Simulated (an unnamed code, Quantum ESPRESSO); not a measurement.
# The work function of Sc(0001), 6 layers, level by level, part 3 of 5

Wanted: work functions and the surface dipole of Sc(0001), 6 layers at several levels, with their cost.

Quantum ESPRESSO 7.5; plane-wave DFT, PBE, GBRV ultrasoft pseudopotentials; geometry and cross-check by the unnamed code with PAW datasets.

So far. Step 4 (Electrostatic potential): A straight line through the vacuum has a slope of 2 meV/Å; the tail of the density may enter that fit. Step 5 (Macroscopic average): Where the running mean is not flat inside, average.x's window, rounded to the grid, doesn't match the spacings there.

**6. Valence density**

The density shows how far the electrons spill into the vacuum.

rho.in

```
&inputpp
  prefix = 'scf'
  outdir = './out'
  filplot = 'rho.dat'
  plot_num = 0
/
```

Launch:

```sh
> OMP_NUM_THREADS=1 mpirun -n 4 pp.x -in rho.in > rho.out
```

What it wrote:

```text
[banner, memory and clock lines left out]
Program POST-PROC v.7.5 starts

          URL

     ./out/scf.save/

     IMPORTANT: XC functional enforced from input :
     Exchange-correlation= PBE
                           (   1   4   3   4   0   0   0)
     Any further DFT definition will be discarded
     Please, verify this is what you really want

     Check: negative core charge=   -0.000003

     negative rho (up, down):  9.657E-04 0.000E+00

     Calling punch_plot, plot_num =   0
     Writing data to file  rho.dat
     Message from routine chdens:
     namelist plot not found or invalid, exiting
```

Numbers from this step:

- electrons by integration: 66.00 e

The valence density, planar mean oscillates, so the rows of the table below give means over windows of 2.57 Å about each position, cut where the curve ends. Its maxima inside the range that stand out by 2 % of the span (Å: e/Å³): 8.2: 0.977, 10.6: 0.975, 13.3: 0.971, 15.9: 0.971, 18.6: 0.975, 21.0: 0.977. Its minima: 9.5: 0.130, 11.9: 0.118, 14.6: 0.116, 17.3: 0.118, 19.7: 0.130.

Mean over planes. Table of valence density, planar mean by z; means over each step:

z (Å), valence density, planar mean (e/Å³) and a bar:
```
     1.28      0.000 
     3.85      0.000 
     6.42      0.072 #####
     8.99      0.468 ##############################
    11.56      0.443 ############################
    14.13      0.436 ############################
    16.70      0.444 ############################
    19.27      0.464 ##############################
    21.84      0.376 ########################
    24.41      0.003 
    26.98      0.000
```

Valence density in the ca plane at fractional y = 0.000, with atoms of Sc within 0.2 Å of it. It is the smooth field of the valence electrons, not physical close to the nuclei.

Ten steps, logarithmic in the rise over the least value, from '0' (0.0 e/Å³) to '9' (5.8 e/Å³), each cell a mean:
```
79996322222222599984222222225899841000000000
47874222222222368753222222223688531000000000
23432222232222234432222332222344311000000000
22222222343222222222223333222222211000000000
22222222343222222222223443222222211000000000
22322222333222223322222332222233211000000000
35653222222222356642222222223466421000000000
68986322222222489974222222224799741000000000
79997322222222599985222222235999951000000000
```
Columns run along c (16.0 Å, from fractional 0.34 to 0.89 of the cell), rows up along a (3.3 Å). Atoms in or near the plane, at fractional coordinates: Sc at (0.37, 0.00), Sc at (0.55, 0.00), Sc at (0.72, 0.00).

The density integrates to 66.000 electrons, as the 66 of the input ask.

**7. Projections on atomic orbitals**

projwfc.x splits the states by atom and orbital; the spilling says how much the atomic basis misses.

pdos.in

```
&projwfc
  prefix = 'scf'
  outdir = './out'
  filpdos = 'pdos'
  Emin = -4.571
  Emax = 7.429
  DeltaE = 0.1
  ngauss = 0
  degauss = 0.01
/
```

Launch:

```sh
> OMP_NUM_THREADS=1 mpirun -n 4 projwfc.x -in pdos.in > pdos.out
```

What it wrote:

```text
[banner, memory and clock lines left out]
Program PROJWFC v.7.5 starts

          URL

     ./out/scf.save/

     IMPORTANT: XC functional enforced from input :
     Exchange-correlation= PBE
                           (   1   4   3   4   0   0   0)
     Any further DFT definition will be discarded
     Please, verify this is what you really want

     Check: negative core charge=   -0.000003

     negative rho (up, down):  9.657E-04 0.000E+00

     Gaussian broadening (read from input): ngauss,degauss=   0    0.010000

     Calling projwave ....
     one sub-group per band group will be used

     linear algebra parallelized on   4 procs

  Problem Sizes
  natomwfc =           78
  nx       =           39
  nbnd     =           40
  nkstot   =           19
  npwx     =         2028
  nkb      =          108

     Atomic states used for projection
     (read from pseudopotential files):

     state #   1: atom   1 (Sc ), wfc  1 (l=0 m= 1)
     state #   2: atom   1 (Sc ), wfc  2 (l=1 m= 1)
     state #   3: atom   1 (Sc ), wfc  2 (l=1 m= 2)
     state #   4: atom   1 (Sc ), wfc  2 (l=1 m= 3)
     state #   5: atom   1 (Sc ), wfc  3 (l=0 m= 1)
     state #   6: atom   1 (Sc ), wfc  4 (l=2 m= 1)
     state #   7: atom   1 (Sc ), wfc  4 (l=2 m= 2)
     state #   8: atom   1 (Sc ), wfc  4 (l=2 m= 3)
     state #   9: atom   1 (Sc ), wfc  4 (l=2 m= 4)
     state #  10: atom   1 (Sc ), wfc  4 (l=2 m= 5)
     state #  11: atom   1 (Sc ), wfc  5 (l=1 m= 1)
     state #  12: atom   1 (Sc ), wfc  5 (l=1 m= 2)
     state #  13: atom   1 (Sc ), wfc  5 (l=1 m= 3)
     state #  14: atom   2 (Sc ), wfc  1 (l=0 m= 1)
     state #  15: atom   2 (Sc ), wfc  2 (l=1 m= 1)
     state #  16: atom   2 (Sc ), wfc  2 (l=1 m= 2)
     state #  17: atom   2 (Sc ), wfc  2 (l=1 m= 3)
     state #  18: atom   2 (Sc ), wfc  3 (l=0 m= 1)
     state #  19: atom   2 (Sc ), wfc  4 (l=2 m= 1)
     state #  20: atom   2 (Sc ), wfc  4 (l=2 m= 2)
     state #  21: atom   2 (Sc ), wfc  4 (l=2 m= 3)
     state #  22: atom   2 (Sc ), wfc  4 (l=2 m= 4)
     state #  23: atom   2 (Sc ), wfc  4 (l=2 m= 5)
     state #  24: atom   2 (Sc ), wfc  5 (l=1 m= 1)
     state #  25: atom   2 (Sc ), wfc  5 (l=1 m= 2)
     state #  26: atom   2 (Sc ), wfc  5 (l=1 m= 3)
     state #  27: atom   3 (Sc ), wfc  1 (l=0 m= 1)
     state #  28: atom   3 (Sc ), wfc  2 (l=1 m= 1)
     state #  29: atom   3 (Sc ), wfc  2 (l=1 m= 2)
     state #  30: atom   3 (Sc ), wfc  2 (l=1 m= 3)
     state #  31: atom   3 (Sc ), wfc  3 (l=0 m= 1)
     state #  32: atom   3 (Sc ), wfc  4 (l=2 m= 1)
     state #  33: atom   3 (Sc ), wfc  4 (l=2 m= 2)
     state #  34: atom   3 (Sc ), wfc  4 (l=2 m= 3)
     state #  35: atom   3 (Sc ), wfc  4 (l=2 m= 4)
     state #  36: atom   3 (Sc ), wfc  4 (l=2 m= 5)
     state #  37: atom   3 (Sc ), wfc  5 (l=1 m= 1)
     state #  38: atom   3 (Sc ), wfc  5 (l=1 m= 2)
     state #  39: atom   3 (Sc ), wfc  5 (l=1 m= 3)
     state #  40: atom   4 (Sc ), wfc  1 (l=0 m= 1)
     state #  41: atom   4 (Sc ), wfc  2 (l=1 m= 1)
     state #  42: atom   4 (Sc ), wfc  2 (l=1 m= 2)
     state #  43: atom   4 (Sc ), wfc  2 (l=1 m= 3)
     state #  44: atom   4 (Sc ), wfc  3 (l=0 m= 1)
     state #  45: atom   4 (Sc ), wfc  4 (l=2 m= 1)
     state #  46: atom   4 (Sc ), wfc  4 (l=2 m= 2)
     state #  47: atom   4 (Sc ), wfc  4 (l=2 m= 3)
     state #  48: atom   4 (Sc ), wfc  4 (l=2 m= 4)
     state #  49: atom   4 (Sc ), wfc  4 (l=2 m= 5)
     state #  50: atom   4 (Sc ), wfc  5 (l=1 m= 1)
     state #  51: atom   4 (Sc ), wfc  5 (l=1 m= 2)
     state #  52: atom   4 (Sc ), wfc  5 (l=1 m= 3)
     state #  53: atom   5 (Sc ), wfc  1 (l=0 m= 1)
     state #  54: atom   5 (Sc ), wfc  2 (l=1 m= 1)
     state #  55: atom   5 (Sc ), wfc  2 (l=1 m= 2)
     state #  56: atom   5 (Sc ), wfc  2 (l=1 m= 3)
     state #  57: atom   5 (Sc ), wfc  3 (l=0 m= 1)
     state #  58: atom   5 (Sc ), wfc  4 (l=2 m= 1)
     state #  59: atom   5 (Sc ), wfc  4 (l=2 m= 2)
     state #  60: atom   5 (Sc ), wfc  4 (l=2 m= 3)
     state #  61: atom   5 (Sc ), wfc  4 (l=2 m= 4)
     state #  62: atom   5 (Sc ), wfc  4 (l=2 m= 5)
     state #  63: atom   5 (Sc ), wfc  5 (l=1 m= 1)
     state #  64: atom   5 (Sc ), wfc  5 (l=1 m= 2)
     state #  65: atom   5 (Sc ), wfc  5 (l=1 m= 3)
     state #  66: atom   6 (Sc ), wfc  1 (l=0 m= 1)
     state #  67: atom   6 (Sc ), wfc  2 (l=1 m= 1)
     state #  68: atom   6 (Sc ), wfc  2 (l=1 m= 2)
     state #  69: atom   6 (Sc ), wfc  2 (l=1 m= 3)
     state #  70: atom   6 (Sc ), wfc  3 (l=0 m= 1)
     state #  71: atom   6 (Sc ), wfc  4 (l=2 m= 1)
     state #  72: atom   6 (Sc ), wfc  4 (l=2 m= 2)
     state #  73: atom   6 (Sc ), wfc  4 (l=2 m= 3)
     state #  74: atom   6 (Sc ), wfc  4 (l=2 m= 4)
     state #  75: atom   6 (Sc ), wfc  4 (l=2 m= 5)
     state #  76: atom   6 (Sc ), wfc  5 (l=1 m= 1)
     state #  77: atom   6 (Sc ), wfc  5 (l=1 m= 2)
     state #  78: atom   6 (Sc ), wfc  5 (l=1 m= 3)

[... projections of each state ...]
Lowdin Charges:

     Atom #   1: total charge =  10.9698, s =  2.3987,
     Atom #   1: total charge =  10.9698, p =  6.8897, pz=  2.2411, px=  2.3243, py=  2.3243,
     Atom #   1: total charge =  10.9698, d =  1.6814, dz2=  0.2848, dxz=  0.3280, dyz=  0.3280, dx2-y2=  0.3703, dxy=  0.3703,
     Atom #   2: total charge =  11.0129, s =  2.2995,
     Atom #   2: total charge =  11.0129, p =  6.9932, pz=  2.3159, px=  2.3386, py=  2.3386,
     Atom #   2: total charge =  11.0129, d =  1.7202, dz2=  0.3755, dxz=  0.3273, dyz=  0.3273, dx2-y2=  0.3450, dxy=  0.3450,
     Atom #   3: total charge =  10.9920, s =  2.3067,
     Atom #   3: total charge =  10.9920, p =  6.9705, pz=  2.3067, px=  2.3319, py=  2.3319,
     Atom #   3: total charge =  10.9920, d =  1.7148, dz2=  0.3592, dxz=  0.3470, dyz=  0.3470, dx2-y2=  0.3308, dxy=  0.3308,
     Atom #   4: total charge =  10.9920, s =  2.3067,
     Atom #   4: total charge =  10.9920, p =  6.9705, pz=  2.3067, px=  2.3319, py=  2.3319,
     Atom #   4: total charge =  10.9920, d =  1.7148, dz2=  0.3592, dxz=  0.3470, dyz=  0.3470, dx2-y2=  0.3308, dxy=  0.3308,
     Atom #   5: total charge =  11.0129, s =  2.2995,
     Atom #   5: total charge =  11.0129, p =  6.9932, pz=  2.3159, px=  2.3386, py=  2.3386,
     Atom #   5: total charge =  11.0129, d =  1.7202, dz2=  0.3755, dxz=  0.3273, dyz=  0.3273, dx2-y2=  0.3450, dxy=  0.3450,
     Atom #   6: total charge =  10.9698, s =  2.3987,
     Atom #   6: total charge =  10.9698, p =  6.8897, pz=  2.2411, px=  2.3243, py=  2.3243,
     Atom #   6: total charge =  10.9698, d =  1.6814, dz2=  0.2848, dxz=  0.3280, dyz=  0.3280, dx2-y2=  0.3703, dxy=  0.3703,
     Spilling Parameter:   0.0008
```

Numbers from this step:

```
spilling of the projection : 8.00e-4
```

Projected DOS an atom over height of the atomic layer and energy from the Fermi level. Columns are the atomic layers from the bottom up.

Ten even steps from '_' (0.00 states/eV) to '@' (3.40 states/eV), each cell a mean:
```
@@--====--@@
##********##
----====----
::--------::
::::::::::::
::::::::::::
............
............
____________
____________
____________
____________
____________
____________
____________
____________
____________
____________
____________
____________
____________
____________
```
Columns: height of the atomic layer (Å) from 8.16 to 21.0; rows upwards: energy from the Fermi level (eV) from -8.00 to 0.400.

The atomic orbitals miss 0.1 % of the occupied states; for empty states the projections can miss much more.

**8. Ground state: open boundaries by the effective screening medium**

The effective screening medium with bc1 puts vacuum on both sides and removes the images along the normal. The slab must sit about z = 0, symmetry is kept, and the .esm1 file holds the planar potential.

esm.in

```
&control
  prefix = 'esm'
  outdir = './out'
  pseudo_dir = './pseudo'
  calculation = 'scf'
  tprnfor = .true.
/
&system
  ibrav = 0
  nat = 6
  ntyp = 1
  ecutwfc = 40
  ecutrho = 200
  occupations = 'smearing'
  smearing = 'mv'
  degauss = 0.02
  assume_isolated = 'esm'
  esm_bc = 'bc1'
/
&electrons
  conv_thr = 1e-07
  mixing_beta = 0.4
  electron_maxstep = 120
  mixing_mode = 'local-TF'
/
ATOMIC_SPECIES
  Sc  44.9559  sc_pbe_v1.uspp.F.UPF
CELL_PARAMETERS angstrom
  3.30999999998470 0.00000000000000 0.00000000000000
  1.65499999999235 2.86654408651325 0.00000000000000
  0.00000000000000 0.00000000000000 29.19035000000000
ATOMIC_POSITIONS crystal
  Sc  0.666666666667 0.666666666667 -0.220363082880
  Sc  -0.000000000000 0.000000000000 -0.134392124923
  Sc  0.666666666667 0.666666666667 -0.045187349793
  Sc  0.000000000000 0.000000000000 0.045187380207
  Sc  0.666666666667 0.666666666667 0.134392167983
  Sc  0.000000000000 -0.000000000000 0.220363082880
K_POINTS automatic
  12 12 1 0 0 0
```

Launch:

```sh
> OMP_NUM_THREADS=1 mpirun -n 4 pw.x -nk 4 -in esm.in > esm.out
```

What it wrote:

```text
[banner, memory and clock lines left out]
Program PWSCF v.7.5 starts
[citation notice left out]

[...]
Message from routine setup:
[...]
bravais-lattice index     =            0
     lattice parameter (alat)  =       6.2550  a.u.
     unit-cell volume          =    1869.0569 (a.u.)^3
     number of atoms/cell      =            6
     number of atomic types    =            1
     number of electrons       =        66.00
     number of Kohn-Sham states=           40
     kinetic-energy cutoff     =      40.0000  Ry
     charge density cutoff     =     200.0000  Ry
     scf convergence threshold =      1.0E-07
     mixing beta               =       0.4000
     number of iterations used =            8  local-TF  mixing
     Exchange-correlation= SLA  PW   PBE  PBE
                           (   1   4   3   4   0   0   0)

     Effective Screening Medium Method
     Boundary Conditions: Vacuum-Slab-Vacuum
     total charge in unit cell        =   0.0000
     grid points for fit at edges     =        4

[...]
PseudoPot. # 1 for Sc read from file:
     ./pseudo/sc_pbe_v1.uspp.F.UPF
     Pseudo is Ultrasoft + core correction, Zval = 11.0
     Generated by new atomic code, or converted to UPF format
     Using radial grid of  849 points,  6 beta functions with:
                l(1) =   0
                l(2) =   0
                l(3) =   1
                l(4) =   1
                l(5) =   2
                l(6) =   2
     Q(r) pseudized with  6 coefficients,  rinner =    1.200   1.200   1.200
                                                       1.200   1.200

     atomic species   valence    mass     pseudopotential
     Sc               11.00    44.95590     Sc( 1.00)

     12 Sym. Ops., with inversion, found ( 6 have fractional translation)

[...]
number of k points=    19  Marzari-Vanderbilt smearing, width (Ry)=  0.0200
[...]
Dense  grid:    89235 G-vectors     FFT dimensions: (  30,  30, 250)

     Smooth grid:    64063 G-vectors     FFT dimensions: (  27,  27, 225)

     Check: negative core charge=   -0.000003

     Initial potential from superposition of free atoms

     starting charge      65.9856, renormalised to      66.0000

     negative rho (up, down):  1.125E-03 0.000E+00
     Starting wfcs are   78 randomized atomic wfcs

     Self-consistent Calculation

     iteration #  1     ecut=    40.00 Ry     beta= 0.40
     Davidson diagonalization with overlap
     ethr =  1.00E-02,  avg # of iterations =  1.1

     negative rho (up, down):  5.590E-05 0.000E+00

     total energy              =    -565.80305501 Ry
     estimated scf accuracy    <       3.87185902 Ry

     iteration #  2     ecut=    40.00 Ry     beta= 0.40
[...]
total energy              =    -565.74370789 Ry
     estimated scf accuracy    <       1.42938621 Ry

     iteration #  3     ecut=    40.00 Ry     beta= 0.40
[...]
total energy              =    -565.75251420 Ry
     estimated scf accuracy    <       0.48701610 Ry

     iteration #  4     ecut=    40.00 Ry     beta= 0.40
[...]
negative rho (up, down):  2.916E-08 0.000E+00

[...]
total energy              =    -565.72227028 Ry
     estimated scf accuracy    <       0.40118852 Ry

     iteration #  5     ecut=    40.00 Ry     beta= 0.40
[...]
total energy              =    -565.84366384 Ry
     estimated scf accuracy    <       3.73160414 Ry

     iteration #  6     ecut=    40.00 Ry     beta= 0.40
[...]
total energy              =    -565.79462519 Ry
     estimated scf accuracy    <       2.57995511 Ry

[...]
iteration # 49     ecut=    40.00 Ry     beta= 0.40
[...]
negative rho (up, down):  9.562E-04 0.000E+00

[...]
total energy              =    -565.83387304 Ry
     estimated scf accuracy    <       0.00000448 Ry

     iteration # 50     ecut=    40.00 Ry     beta= 0.40
[...]
negative rho (up, down):  9.585E-04 0.000E+00

[...]
total energy              =    -565.83388327 Ry
     estimated scf accuracy    <       0.00000450 Ry

     iteration # 51     ecut=    40.00 Ry     beta= 0.40
[...]
negative rho (up, down):  9.914E-04 0.000E+00

[...]
total energy              =    -565.83386248 Ry
     estimated scf accuracy    <       0.00000486 Ry

     iteration # 52     ecut=    40.00 Ry     beta= 0.40
[...]
negative rho (up, down):  9.654E-04 0.000E+00

[...]
End of self-consistent calculation

          k = 0.0000 0.0000 0.0000 (  8019 PWs)   bands (ev):

   -53.3034 -53.3033 -52.9755 -52.9456 -52.8130 -52.8125 -32.0279 -32.0273
   -31.7611 -31.7611 -31.7609 -31.7609 -31.7307 -31.5811 -31.4580 -31.4580
   -31.4301 -31.4301 -31.4148 -31.3681 -31.2874 -31.2874 -31.2871 -31.2871
    -8.5095  -8.1251  -7.5379  -6.7735  -5.9519  -5.3753  -3.4654  -3.4653
    -3.0214  -2.8017  -2.4439  -2.1585  -2.1557  -2.1224  -2.1195  -2.0048

          k = 0.0000 0.0962 0.0000 (  8009 PWs)   bands (ev):

   -53.3011 -53.3010 -52.9727 -52.9437 -52.8109 -52.8105 -32.0241 -32.0236
   -31.7806 -31.7801 -31.7653 -31.7652 -31.7240 -31.5822 -31.4721 -31.4631
   -31.4573 -31.4337 -31.4046 -31.3709 -31.3040 -31.3029 -31.2913 -31.2910
    -8.3594  -7.9781  -7.3958  -6.6375  -5.8218  -5.2464  -3.4423  -3.4396
    -3.1377  -2.8997  -2.5042  -2.2858  -2.2841  -2.1922  -2.0685  -2.0230

[...]
the Fermi energy is    -3.5215 ev

!    total energy              =    -565.83387451 Ry
     estimated scf accuracy    <       0.00000008 Ry
     smearing contrib. (-TS)   =      -0.00587960 Ry
     internal energy E=F+TS    =    -565.82799491 Ry

     The total energy is F=E-TS. E is the sum of the following terms:
     one-electron contribution =   15399.67026430 Ry
     hartree contribution      =   -7719.91209042 Ry
     xc contribution           =     -79.82337670 Ry
     ewald contribution        =   -8165.76279209 Ry

     convergence has been achieved in  52 iterations

     negative rho (up, down):  9.654E-04 0.000E+00

     Forces acting on atoms (cartesian axes, Ry/au):

     atom    1 type  1   force =     0.00000000   -0.00000000   -0.00012567
     atom    2 type  1   force =     0.00000000    0.00000000    0.00063655
     atom    3 type  1   force =    -0.00000000    0.00000000    0.00359877
     atom    4 type  1   force =     0.00000000    0.00000000   -0.00359877
     atom    5 type  1   force =     0.00000000   -0.00000000   -0.00063655
     atom    6 type  1   force =    -0.00000000   -0.00000000    0.00012567

     Total force =     0.005171     Total SCF correction =     0.000982
     SCF correction compared to forces is large: reduce conv_thr to get better values

[...]
```

Numbers from this step:

| Property | Result |
| --- | --- |
| Fermi energy | -3.522 eV |
| vacuum line at the lower end of the cell, over the Fermi level | 3.522 eV |
| vacuum line at the upper end of the cell, over the Fermi level | 3.521 eV |

The potential energy, planar mean oscillates, so the rows of the table below give means over windows of 2.57 Å about each position, cut where the curve ends. Its maxima inside the range that stand out by 2 % of the span (Å: eV): -5.1: 0.399, -2.6: 0.603, 0.0: 0.790, 2.6: 0.603, 5.1: 0.398. Its minima: -6.4: -12.7, -4.0: -12.2, -1.3: -12.5, 1.3: -12.5, 4.0: -12.2, 6.4: -12.7.

Electrostatic potential energy of an electron; zero at the Fermi level. Table of potential energy, planar mean by z; means over each step:

z (Å), potential energy, planar mean (eV) and a bar from the least value:
```
   -13.31        3.5 ##############################
   -10.74        3.5 ##############################
    -8.17        0.8 #####################
    -5.60       -5.6 
    -3.03       -5.2 ##
    -0.46       -5.1 ##
     2.11       -5.3 #
     4.68       -5.5 #
     7.25       -4.3 ####
     9.82        3.4 ##############################
    12.39        3.5 ##############################
```

The vacuum levels are read from the outermost 0.7 Å of the cell on either side.

The run needed 52 iterations to bring the estimated error under 1e-07 Ry; the largest force on any atom, held or free, is 0.09 eV/Å.

The upper level is 3.521 eV against 3.521 eV from the periodic run.

[end of part 3 of 5]

[Logs are printed without paths, hosts, clocks, repeated set-up lines and the standing remarks that a program may print on its own settings, such as how far it seeks lower states.]

[Hosts, paths, dates, database ids (printed as entryN), source tags and the programs' standing remarks are cut or masked in the printed files.]

[Maps of the electrostatic potential energy from the unnamed code leave out the sawtooth potential of an applied field or a dipole correction, so their vacuum need not be flat; planar profiles and work functions include it.]
